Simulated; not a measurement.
Computed results, one entry a study.

```cif
data_ir
_symmetry_space_group_name_H-M 'P 1'
_symmetry_Int_Tables_number 1
_cell_length_a 16.4750
_cell_length_b 16.4750
_cell_length_c 3.8872
_cell_angle_alpha 90.000
_cell_angle_beta 90.000
_cell_angle_gamma 90.000
_cell_volume 1055.09
loop_
_atom_site_label
_atom_site_type_symbol
_atom_site_fract_x
_atom_site_fract_y
_atom_site_fract_z
_atom_site_occupancy
Ir1 Ir 0.21871 0.44615 0.00000 1
Ir2 Ir 0.33024 0.33024 0.00000 1
Ir3 Ir 0.32333 0.56468 0.00000 1
Ir4 Ir 0.44615 0.21871 0.00000 1
Ir5 Ir 0.44373 0.44373 0.00000 1
Ir6 Ir 0.43532 0.67667 0.00000 1
Ir7 Ir 0.56468 0.32333 0.00000 1
Ir8 Ir 0.55627 0.55627 0.00000 1
Ir9 Ir 0.55385 0.78129 0.00000 1
Ir10 Ir 0.67667 0.43532 0.00000 1
Ir11 Ir 0.66976 0.66976 0.00000 1
Ir12 Ir 0.78129 0.55385 0.00000 1
Ir13 Ir 0.21871 0.55385 0.50000 1
Ir14 Ir 0.32333 0.43532 0.50000 1
Ir15 Ir 0.33024 0.66976 0.50000 1
Ir16 Ir 0.43532 0.32333 0.50000 1
Ir17 Ir 0.44373 0.55627 0.50000 1
Ir18 Ir 0.44615 0.78129 0.50000 1
Ir19 Ir 0.55385 0.21871 0.50000 1
Ir20 Ir 0.55627 0.44373 0.50000 1
Ir21 Ir 0.56468 0.67667 0.50000 1
Ir22 Ir 0.66976 0.33024 0.50000 1
Ir23 Ir 0.67667 0.56468 0.50000 1
Ir24 Ir 0.78129 0.44615 0.50000 1
_calc_subject 'Ir wire along [100], 24 atoms a period: bands along the axis'
_calc_method 'DFT PBE, plane waves, PAW; relaxation of a wire's period; PAW set soft_1 (and 1 further level or step)'
_calc_program 'unnamed code'
_calc_settings_of_one_run 'cutoff 420 eV, 1×1×21 k-mesh, Fermi-Dirac occupations, smearing width 0.05 eV, PAW set soft 1'
_calc_cost '2 runs, 11 min in all on 4 threads of AMD EPYC 7R43, shared host (the runs of this entry)'
_calc_notes 'Values taken over the cell’s volume include its vacuum. Spin-orbit coupling is left out. Spin-orbit coupling is left out, which matters for the bands of heavy atoms.'
_calc_cell_length_pbe '3.887 Å'
_calc_ballistic_conductance_by_band_crossings_a_lower_bound_pbe '18 G₀'
```

[Logs are printed without paths, hosts, clocks, repeated set-up lines and the standing remarks that a program may print on its own settings, such as how far it seeks lower states.]

[Hosts, paths, dates, database ids (printed as entryN), source tags and the programs' standing remarks are cut or masked in the printed files.]
